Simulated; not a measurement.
## Quasiparticle gap of HfS2 (1T monolayer)

Wanted: the gap of HfS2 (1T monolayer) with a many-body correction, and the time that it takes.

Calculated with an electronic-structure code; PBEsol, then G0W0 on it, plane waves, PAW.

### Step 1. Set-up

The cell holds 3 atoms: 1 Hf and 2 S. Cell: a = 3.576 Å, b = 3.576 Å, c = 29.000 Å, α = 90.0°, β = 90.0°, γ = 120.0°. Vacuum lies along c.

The structure was relaxed with PBEsol-D3(BJ). The runs that relaxed it are not among those shown. Spin-orbit coupling is left out unless a step names it. The Coulomb interaction is cut off across the vacuum.

The logs state that the PAW files were generated under PBE.

### Step 2. The PBEsol band structure

Levels along a band path and on the mesh show where this functional puts the band edges.

This step: DFT, PBEsol, plane waves, PAW; PAW set soft_1.

File input.yaml:

```yaml
crystal:
  lattice:
    - [3.5757620417, 0.0, 0.0]
    - [-1.7878810208, 3.096700766, 0.0]
    - [0.0, 0.0, 29.0]
  atoms:
    - { symbol: Hf, position: [0.0, 0.0, 0.5] }
    - { symbol: S, position: [0.3333333333, 0.6666666667, 0.5500613961] }
    - { symbol: S, position: [0.6666666667, 0.3333333333, 0.4499386039] }
  periodic: [true, true, false]
kpoints:
  mp_grid: { grid: [6, 6, 1] }
  band_path:
    path:
      - [0, 0, 0]
      - [0.5, 0, 0]
      - [0.3333333333333, 0.3333333333333, 0]
      - [0, 0, 0]
    npoints: 10
hamiltonian:
  xc: pbesol
  pseudopotentials: { kind: paw, paw: { folder: soft_1 }, xc_functional: pbe }
scf:
  occupations: { method: fermi_dirac, width: 0.02 }
  n_extra_bands: 5
output:
  eigenvalues: true
  write_density: true
  write_potential: true
  elf: true
  volumetric_format: npy
```

Command:

```
$ dft run input.yaml --threads 4 --pin off --max-ram 17510MiB --backend cpu --events-out ev --progress --plain --runs-dir out
```

Numbers of over 12 decimals in the logs are rounded to 6 here.

What it wrote:

```text
scf.n_extra_bands = 5 over 19 filled bands (N_el = 38.0): the run solves 24 bands
Engine: dft, aarch64-unknown-linux-gnu
Pseudopotentials: kind: paw
Pseudopotential: Hf, paw, valence charge 26, recommended cutoff 420 eV (normal), soft_1/Hf.paw
Pseudopotential: S, paw, valence charge 6, recommended cutoff 420 eV (normal), soft_1/S.paw
Functional definition: PBEsol
  exchange = pbesol_x
  correlation = pbesol_c
Crystal: 3 atoms, lattice volume = 321.119 Å³
Basis set: ecut = 420 eV, 6163 PW (Γ)
Bands: 24, of which v1, the nominal top of the filled ones, is band 19 counted from 1 (18 counted from 0)
Symmetry: 12 space group operations
Space group: P-3m1 (ITA 164), of the structure as read, at distance tolerance 6.8e-5 Å
k-points: 7 of 36
Non-local potential: Hf, projectors of the file, l = 0: 3, l = 1: 2, l = 2: 2, l = 3: 3
Non-local potential: S, projectors of the file, l = 0: 2, l = 1: 2, l = 2: 1
PAW form: soft (Blöchl's): semilocal exchange-correlation on the pseudo side does not see the compensation charge
PAW frozen core: Hf, regenerated for the run's functional, and the local potential with it (the file was generated under x = pbe(κ = 0.804, μ = 0.219515), c = pbe(β = 0.066725))
PAW frozen core: S, regenerated for the run's functional, and the local potential with it (the file was generated under x = pbe(κ = 0.804, μ = 0.219515), c = pbe(β = 0.066725))
PAW one-centre angular grid: Hf, 590 points (default); XC on 64 Gauss nodes
PAW one-centre angular grid: S, 110 points (default); XC on 64 Gauss nodes
Initial density: superposition of atomic densities (neutral atoms: chi_scale 0, normalization atom)
Initial wavefunctions: pseudopotential atomic-orbital guess
Functional: x = pbesol(κ = 0.804, μ = 0.123457), c = pbesol(β = 0.046)
SCF iter   1: F=—  HF=-17374.103673 eV  |F-HF|=—  |Δ(HF+E_count)|=         —  Δρ=2.27e-2  dr2=2.50e0  ethr=3.10e-3  ⟨swp⟩=16.9  Hψ=1428  notcnv=0
preconditioner: auto → none  [insulator: Δε(μ)=1.889 eV  Ē_g=12.005 eV  σ=0.020 eV  W_gap=1.00  n_scr=16 (ndim 8)  ℏωp=11.3 eV  f_vac=0.769  D(μ)=0.00/eV (n_scr^D=0)  ε∞_Penn≈1.9]
SCF iter   2: F=—  HF=-17373.422949 eV  |F-HF|=—  |Δ(HF+E_count)|=   6.81e-1  Δρ=1.08e-2  dr2=5.69e-1  ethr=3.10e-3  ⟨swp⟩=4.0  Hψ=464  notcnv=0  defer=7
SCF iter   3: F=—  HF=-17373.342030 eV  |F-HF|=—  |Δ(HF+E_count)|=   8.09e-2  Δρ=5.77e-3  dr2=2.32e-1  ethr=1.50e-3  ⟨swp⟩=5.1  Hψ=484  notcnv=0  defer=7
SCF iter   4: F=—  HF=-17373.299101 eV  |F-HF|=—  |Δ(HF+E_count)|=   4.29e-2  Δρ=2.86e-3  dr2=2.57e-2  ethr=6.11e-4  ⟨swp⟩=3.1  Hψ=288  notcnv=0  defer=7
SCF iter   5: F=—  HF=-17373.297881 eV  |F-HF|=—  |Δ(HF+E_count)|=   1.22e-3  Δρ=1.03e-3  dr2=1.88e-3  ethr=6.76e-5  ⟨swp⟩=3.7  Hψ=396  notcnv=0  defer=7
SCF iter   6: F=—  HF=-17373.296985 eV  |F-HF|=—  |Δ(HF+E_count)|=   8.97e-4  Δρ=2.67e-4  dr2=1.89e-4  ethr=4.94e-6  ⟨swp⟩=3.6  Hψ=416  notcnv=0  defer=7
SCF iter   7: F=—  HF=-17373.296967 eV  |F-HF|=—  |Δ(HF+E_count)|=   1.74e-5  Δρ=1.01e-4  dr2=6.88e-5  ethr=4.96e-7  ⟨swp⟩=2.9  Hψ=329  notcnv=0  defer=7
SCF iter   8: F=—  HF=-17373.296944 eV  |F-HF|=—  |Δ(HF+E_count)|=   2.28e-5  Δρ=4.41e-5  dr2=1.18e-5  ethr=1.81e-7  ⟨swp⟩=2.9  Hψ=291  notcnv=0  defer=7
SCF iter   9: F=-17373.296942 eV  HF=-17373.296942 eV  |F-HF|=5.26e-8  |Δ(HF+E_count)|=   2.11e-6  Δρ=2.88e-6  dr2=5.50e-8  ethr=2.63e-10  ⟨swp⟩=15.9  Hψ=1111  notcnv=0
SCF 1 converged in 9 iterations: F = -17373.296942 eV  dr2 = 5.50e-8
  greatest PAW one-centre occupation: 0.998 electrons in one spin orbital (limit 2), on the Hf atom at site 0 (counted from 0), in its partial waves of l = 0
NSCF: frozen V_eff on 31 k-points
WARN: The output density's exchange-correlation potential varies sharply where the density is thin. Do not read a vacuum level from v_tot or v_xc, or from such a field of the output density. On a cell that repeats whose density bears no net charge and no dipole along the vacuum's axis use v_es (v_loc + v_h of the components); under efield.dipole_correction with no amplitude use v_es + v_field, which holds any externa [...]
SCF converged after 9 iterations
Free energy (F): -17373.296942 eV
Harris-Foulkes:  -17373.296942 eV  (|F-HF|=5.26e-8)
Internal energy: -17373.296942 eV  (E = F + TS)
E sigma→0 (E₀):  -17373.296942 eV
Fermi energy:    -5.733278 eV
--- Per-component energies (eV) ---
  E_band       = -786.629445
  E_kinetic    = 617.626640
  E_local      = -80196.018581  (includes V_loc(G=0)·N_el)
  E_nonlocal   = 137.390850
  E_hartree    = 39578.055832
  E_xc         = -440.266198
  E_vxc        = -419.246625  (∫ρ·V_xc dr)
  E_paw        = -8761.665982  (= ΣΔE_a)
  E_vpaw       = -82.518419  (= ΣTr[D̂ρ^β])
  E_aug_tail   = 0.000089  (compensation charges beyond the density's cutoff)
  E_ewald      = 31690.205452
  E_core_change = 1.374955  (= ΣΔE_core)
  E_smearing   = -0.000000  (= −TS)
  E_closure    = -0.000000  (closes the sum)
  Σ components = -17373.296942   (vs F -17373.296942, Δ=0.00e0)
--- Band table (eV; the first three rows and the last of 7) ---
  k-point 0: bands = [... 15 lower, -8.9718, -7.2895, -6.2407, -6.2407, -4.3002, -4.3002, -3.5987, -0.9207, ... 1 higher]
  k-point 1: bands = [... 15 lower, -8.8175, -7.8691, -6.8779, -6.8479, -4.4616, -3.4679, -3.0401, -1.3829, ... 1 higher]
  k-point 2: bands = [... 15 lower, -8.9805, -8.7143, -7.3331, -7.2638, -5.0236, -2.5083, -2.2994, -0.4905, ... 1 higher]
  k-point 6: bands = [... 15 lower, -9.9084, -8.2723, -8.2723, -8.1828, -3.4913, -2.6818, -2.6818, -0.2839, ... 1 higher]
```

The job ended after 2.9 s (4 threads of Arm Neoverse V1, shared host; peak memory 0.56 GiB).

Numbers from this step:

```
filled bands                    : 19
gap                             : 1.023 eV
valence top at                  : Γ
conduction bottom at            : M
least direct gap                : 1.940 eV
cell height                     : 29.00 Å
thickness between outer atoms   : 2.904 Å
ionisation potential (top face) : 6.241 eV
electron affinity (top face)    : 5.218 eV
```

Over mesh and path the gap is 1.023 eV, from k = Γ to k = (0.500, 0.000, 0.000). The least direct gap found is 1.940 eV, at k = Γ. The program's warnings for this run: xc potential rough in thin density.

Electronic bands along the path, in eV, zero at the top of the highest nominally filled band:

| point | band 16 | band 17 | band 18 | band 19 | band 20 | band 21 | band 22 | band 23 |
| --- | --- | --- | --- | --- | --- | --- | --- | --- |
| Γ | -2.73 | -1.05 | 0.00 | 0.00 | 1.94 | 1.94 | 2.64 | 5.32 |
| halfway | -2.60 | -2.48 | -0.96 | -0.66 | 1.47 | 3.31 | 3.59 | 5.04 |
| M | -2.56 | -2.53 | -1.43 | -1.09 | 1.02 | 4.18 | 4.30 | 6.09 |
| halfway | -2.59 | -2.39 | -2.06 | -1.51 | 1.94 | 3.91 | 3.95 | 5.61 |
| K | -3.67 | -2.03 | -2.03 | -1.94 | 2.75 | 3.56 | 3.56 | 5.96 |
| halfway | -2.93 | -2.23 | -1.71 | -0.69 | 2.27 | 2.54 | 4.12 | 4.99 |
| Γ | -2.73 | -1.05 | 0.00 | 0.00 | 1.94 | 1.94 | 2.64 | 5.32 |

Valence density in the ca plane at fractional y = 0.000, with atoms of Hf within 0.2 Å of it. It is the smooth field of the valence electrons, not physical close to the nuclei.

Values in e/Å³, 5 rows by 16 columns, each cell a mean:
```
 0  0  0  0  0  0  0  0  7  7  0  0  0  0  0  0
 0  0  0  0  0  0  0  0  0  0  0  0  0  0  0  0
 0  0  0  0  0  0  0  0  0  0  0  0  0  0  0  0
 0  0  0  0  0  0  0  0  1  1  0  0  0  0  0  0
 0  0  0  0  0  0  0  0 13 13  0  0  0  0  0  0
```
Columns run along c (16.0 Å, from fractional 0.20 to 0.75 of the cell), rows up along a (3.6 Å). Atoms in or near the plane, at fractional coordinates: Hf at (0.50, 0.00).

ELF in the ca plane at fractional y = 0.000, with atoms of Hf within 0.2 Å of it. It is the smooth field of the valence electrons, not physical close to the nuclei.

Values, 5 rows by 16 columns, each cell a mean:
```
0.00 0.00 0.00 0.00 0.00 0.00 0.07 0.16 0.58 0.58 0.16 0.07 0.00 0.00 0.00 0.00
0.00 0.00 0.00 0.00 0.00 0.05 0.39 0.65 0.29 0.29 0.65 0.39 0.05 0.00 0.00 0.00
0.00 0.00 0.00 0.00 0.00 0.09 0.57 0.78 0.44 0.44 0.78 0.57 0.09 0.00 0.00 0.00
0.00 0.00 0.00 0.00 0.00 0.03 0.28 0.52 0.30 0.30 0.52 0.28 0.03 0.00 0.00 0.00
0.00 0.00 0.00 0.00 0.00 0.00 0.04 0.10 0.66 0.66 0.10 0.04 0.00 0.00 0.00 0.00
```
Columns run along c (16.0 Å, from fractional 0.20 to 0.75 of the cell), rows up along a (3.6 Å). Atoms in or near the plane, at fractional coordinates: Hf at (0.50, 0.00).

### Step 3. The quasiparticle correction

G0W0 replaces the xc potential by a self-energy built once from the orbitals of the start. Levels are corrected in the window of bands that the input names, at points of the mesh.

This step: G0W0 on PBEsol, plane waves, PAW; PAW set soft_1.

input.yaml, the sections that differ from step 2:

```yaml
kpoints:
  mp_grid: { grid: [6, 6, 1] }
scf:
  occupations: { method: fixed }
  convergence: { dr2_threshold: 1.0e-10 }
gw:
  n_empty_bands: 473
  ecut_chi: 75.0
  qp_bands: [v2, c2]
  qp_kpoints: band_edges
  screening: { model: contour_deformation }
# crystal, hamiltonian: as in step 2
# output: removed
```

What it wrote:

```text
[...]
Crystal: 3 atoms, lattice volume = 321.119 Å³
Basis set: ecut = 420 eV, 6163 PW (Γ)
Bands: 23, of which v1, the nominal top of the filled ones, is band 19 counted from 1 (18 counted from 0)
Symmetry: 12 space group operations
[...]
k-points: 7 of 36
[...]
SCF iter   1: F=—  HF=-17374.103722 eV  |F-HF|=—  |Δ(HF+E_count)|=         —  Δρ=2.27e-2  dr2=2.49e0  ethr=3.10e-3  ⟨swp⟩=7.3  Hψ=924  notcnv=0  defer=12
[...]
SCF iter  12: F=-17373.296942 eV  HF=-17373.296942 eV  |F-HF|=0.00e0  |Δ(HF+E_count)|=  1.96e-10  Δρ=5.94e-8  dr2=1.11e-11  ethr=1.00e-12  ⟨swp⟩=11.0  Hψ=1143  notcnv=0
SCF 1 converged in 12 iterations: F = -17373.296942 eV  dr2 = 1.11e-11
[...]
NSCF: frozen V_eff on 7 k-points
G₀W₀ screening: q 1/7
[... further progress lines ...]
SCF converged after 12 iterations
Free energy (F): -17373.296942 eV
[...]
Internal energy: -17373.296942 eV  (E = F + TS)
E sigma→0 (E₀):  -17373.296942 eV
Fermi energy:    -6.240679 eV
[...]
--- Band table (eV; the first three rows and the last of 7) ---
  k-point 0: bands = [... 15 lower, -8.9719, -7.2894, -6.2407, -6.2407, -4.3003, -4.3003, -3.5987, -0.9207]
  k-point 1: bands = [... 15 lower, -8.8176, -7.8690, -6.8779, -6.8479, -4.4617, -3.4679, -3.0402, -1.3829]
  k-point 2: bands = [... 15 lower, -8.9805, -8.7144, -7.3331, -7.2638, -5.0236, -2.5084, -2.2995, -0.4905]
  k-point 6: bands = [... 15 lower, -9.9084, -8.2723, -8.2723, -8.1827, -3.4914, -2.6819, -2.6819, -0.2839]
--- G₀W₀: contour deformation, 7 samples at zero and on the imaginary axis and 2 off it, 36 q-points, 473 empty bands' worth ---
  eigenvalues of the whole cell's RPA ε∞ on this k-mesh (on a slab, of 1 + 4πα/V) = 1.1563, 3.4709, 3.4709; static W/v taken at q = 0 is 0.501494
  bands read: the sum over 492 bands ends inside a degenerate multiplet in 1 slot, whose members it reads at an even weight; the widest, k=0: bands 492 to 493 (counted from 1) at 1/2 each
  gw.qp_kpoints: band_edges: 7 of 7 stored k-points solved, in 1 pass; an edge of the gap read off the rows below is read off those points alone
    ik  band        ε_KS         Σx   Σc(E_QP)       V_xc       Z   E_QP_lin       E_QP  E_QP is
     0    18     -6.2407   -18.6651     1.7360   -16.4305  0.7233    -6.7478    -6.7392  root
     0    19     -6.2407   -18.6651     1.7360   -16.4305  0.7233    -6.7478    -6.7392  root
     0    20     -4.3003   -10.8702    -4.4440   -16.1436  0.7285    -3.4408    -3.4710  root
     0    21     -4.3003   -10.8702    -4.4440   -16.1436  0.7285    -3.4408    -3.4710  root
     1    18     -6.8779   -18.1393     1.6971   -15.9571  0.7187    -7.3719    -7.3630  root
     1    19     -6.8479   -17.9230     2.1303   -15.2165  0.7109    -7.4380    -7.4241  root
     1    20     -4.4617   -10.5219    -4.1940   -15.4874  0.7295    -3.6649    -3.6902  root
     1    21     -3.4679   -11.3431    -4.6028   -16.7437  0.7113    -2.6419    -2.6702  root
     2    18     -7.3331   -18.4161     2.0849   -15.7820  0.7125    -7.8943    -7.8823  root
     2    19     -7.2638   -18.0530     2.2663   -15.2226  0.7024    -7.8421    -7.8279  root
     2    20     -5.0236   -10.1734    -3.8502   -14.7405  0.7336    -4.2868    -4.3067  root
     2    21     -2.5084   -11.4519    -5.2745   -17.5818  0.6983    -1.6207    -1.6530  root
     3    18     -7.6677   -18.0521     2.4612   -14.9887  0.6964    -8.2893    -8.2698  root
     3    19     -7.3265   -18.6661     2.2445   -15.8415  0.7123    -7.9200    -7.9065  root
     3    20     -5.2178   -10.3692    -3.6616   -14.7268  0.7329    -4.5038    -4.5218  root
     3    21     -2.0593   -11.9408    -5.6364   -18.4888  0.6942    -1.1057    -1.1477  root
     4    18     -7.9500   -17.9252     2.1037   -15.3330  0.6972    -8.4495    -8.4385  root
     4    19     -6.9295   -18.2576     2.1989   -15.4985  0.7083    -7.5028    -7.4897  root
     4    20     -3.9742   -10.4537    -4.5290   -15.7618  0.7179    -3.1680    -3.1950  root
     4    21     -3.7052   -10.7867    -4.0736   -15.5670  0.7203    -2.9760    -2.9985  root
     5    18     -8.3457   -18.2827     2.5325   -15.2166  0.6838    -8.8890    -8.8793  root
     5    19     -7.6131   -18.2005     2.4381   -15.1866  0.6979    -8.2059    -8.1889  root
     5    20     -4.2367   -10.6971    -4.0332   -15.4436  0.7227    -3.5011    -3.5234  root
     5    21     -2.7616   -10.8855    -4.9071   -16.5936  0.7029    -1.9357    -1.9606  root
     6    18     -8.2723   -18.4302     2.6606   -15.2458  0.6711    -8.8029    -8.7961  root
     6    19     -8.1827   -18.2048     2.7638   -14.8198  0.6922    -8.8233    -8.8039  root
     6    20     -3.4914   -10.3623    -4.8710   -16.0503  0.7205    -2.6418    -2.6744  root
     6    21     -2.6819   -10.9390    -4.9179   -16.6441  0.6981    -1.8678    -1.8947  root
```

Wall time 2.9 min (4 threads); peak memory 2.9 GiB.

Numbers from this step:

- bands summed: 492
- plane waves in the screening matrix: 515
- q-points in the mesh: 36
- G0W0 gap over the corrected points: 2.217 eV
- k of the valence top: 0, 0, 0
- k of the conduction bottom: 0, -0.5, 0
- starting gap on the mesh: 1.023 eV
- Z at the valence top: 0.7233
- Z at the conduction bottom: 0.7329
- least direct G0W0 gap over the corrected points: 3.268 eV

Over all 7 irreducible mesh points the G0W0 gap is 2.217 eV, from k = Γ to k = (0.000, -0.500, 0.000). The PBEsol gap of this run on the mesh is 1.023 eV. The two states that bound the G0W0 gap lie that far apart at the start, so the correction of the gap is 2.217 − 1.023 = +1.194 eV.

Labels follow the order of the start: v1 is the top filled band, c1 the lowest empty one; levels that stay degenerate share a row, the window can cut a multiplet, doubted levels are not marked in this list, bands outside the window were not corrected, and the list may be a part of the corrected levels. The levels before and after the correction (eV, zero at the valence-band top of each column):

```
           conduction bottom  valence top
Kohn-Sham               1.02         0.00
     G0W0               2.22         0.00
```

```
                   level  occupation  energy (eV)
Kohn-Sham        Γ v2-v1           2        0.000
Kohn-Sham        Γ c1-c2           0        1.940
Kohn-Sham  (0 -0.5 0) v2           2       -1.427
Kohn-Sham  (0 -0.5 0) v1           2       -1.086
Kohn-Sham  (0 -0.5 0) c1           0        1.023
Kohn-Sham  (0 -0.5 0) c2           0        4.181
     G0W0        Γ v2-v1           2        0.000
     G0W0        Γ c1-c2           0        3.268
     G0W0  (0 -0.5 0) v2           2       -1.531
     G0W0  (0 -0.5 0) v1           2       -1.167
     G0W0  (0 -0.5 0) c1           0        2.217
     G0W0  (0 -0.5 0) c2           0        5.592
```

The parts of the quasiparticle energy for the two states that bound the G0W0 gap, in eV on the run's own scale (QP = start + Σx + Σc − Vxc, with Σc at the quasiparticle energy):

```csv
edge,k,band,start,Σx,Σc,Vxc,Z,QP
valence top,Γ,18,−6.241,−18.665,1.736,−16.430,0.723,−6.739
conduction bottom,"(0.000, -0.500, 0.000)",20,−5.218,−10.369,−3.662,−14.727,0.733,−4.522
```

[end of part 1 of 2]

[Paths, hosts, dates, memory and timing lines, banners, echoed tables and standing remarks are left out of the program output.]

[Logs are printed without paths, hosts, clocks, repeated set-up lines and the standing remarks that a program may print on its own settings, such as how far it seeks lower states.]

[Runs of the session that timed out or met a known fault of the program may be left out.]

[Cells called generated may have been cut or substituted from an entry of the Crystallography Open Database or the Materials Project.]

[Hosts, paths, dates, database ids (printed as entryN), source tags and the programs' standing remarks are cut or masked in the printed files.]
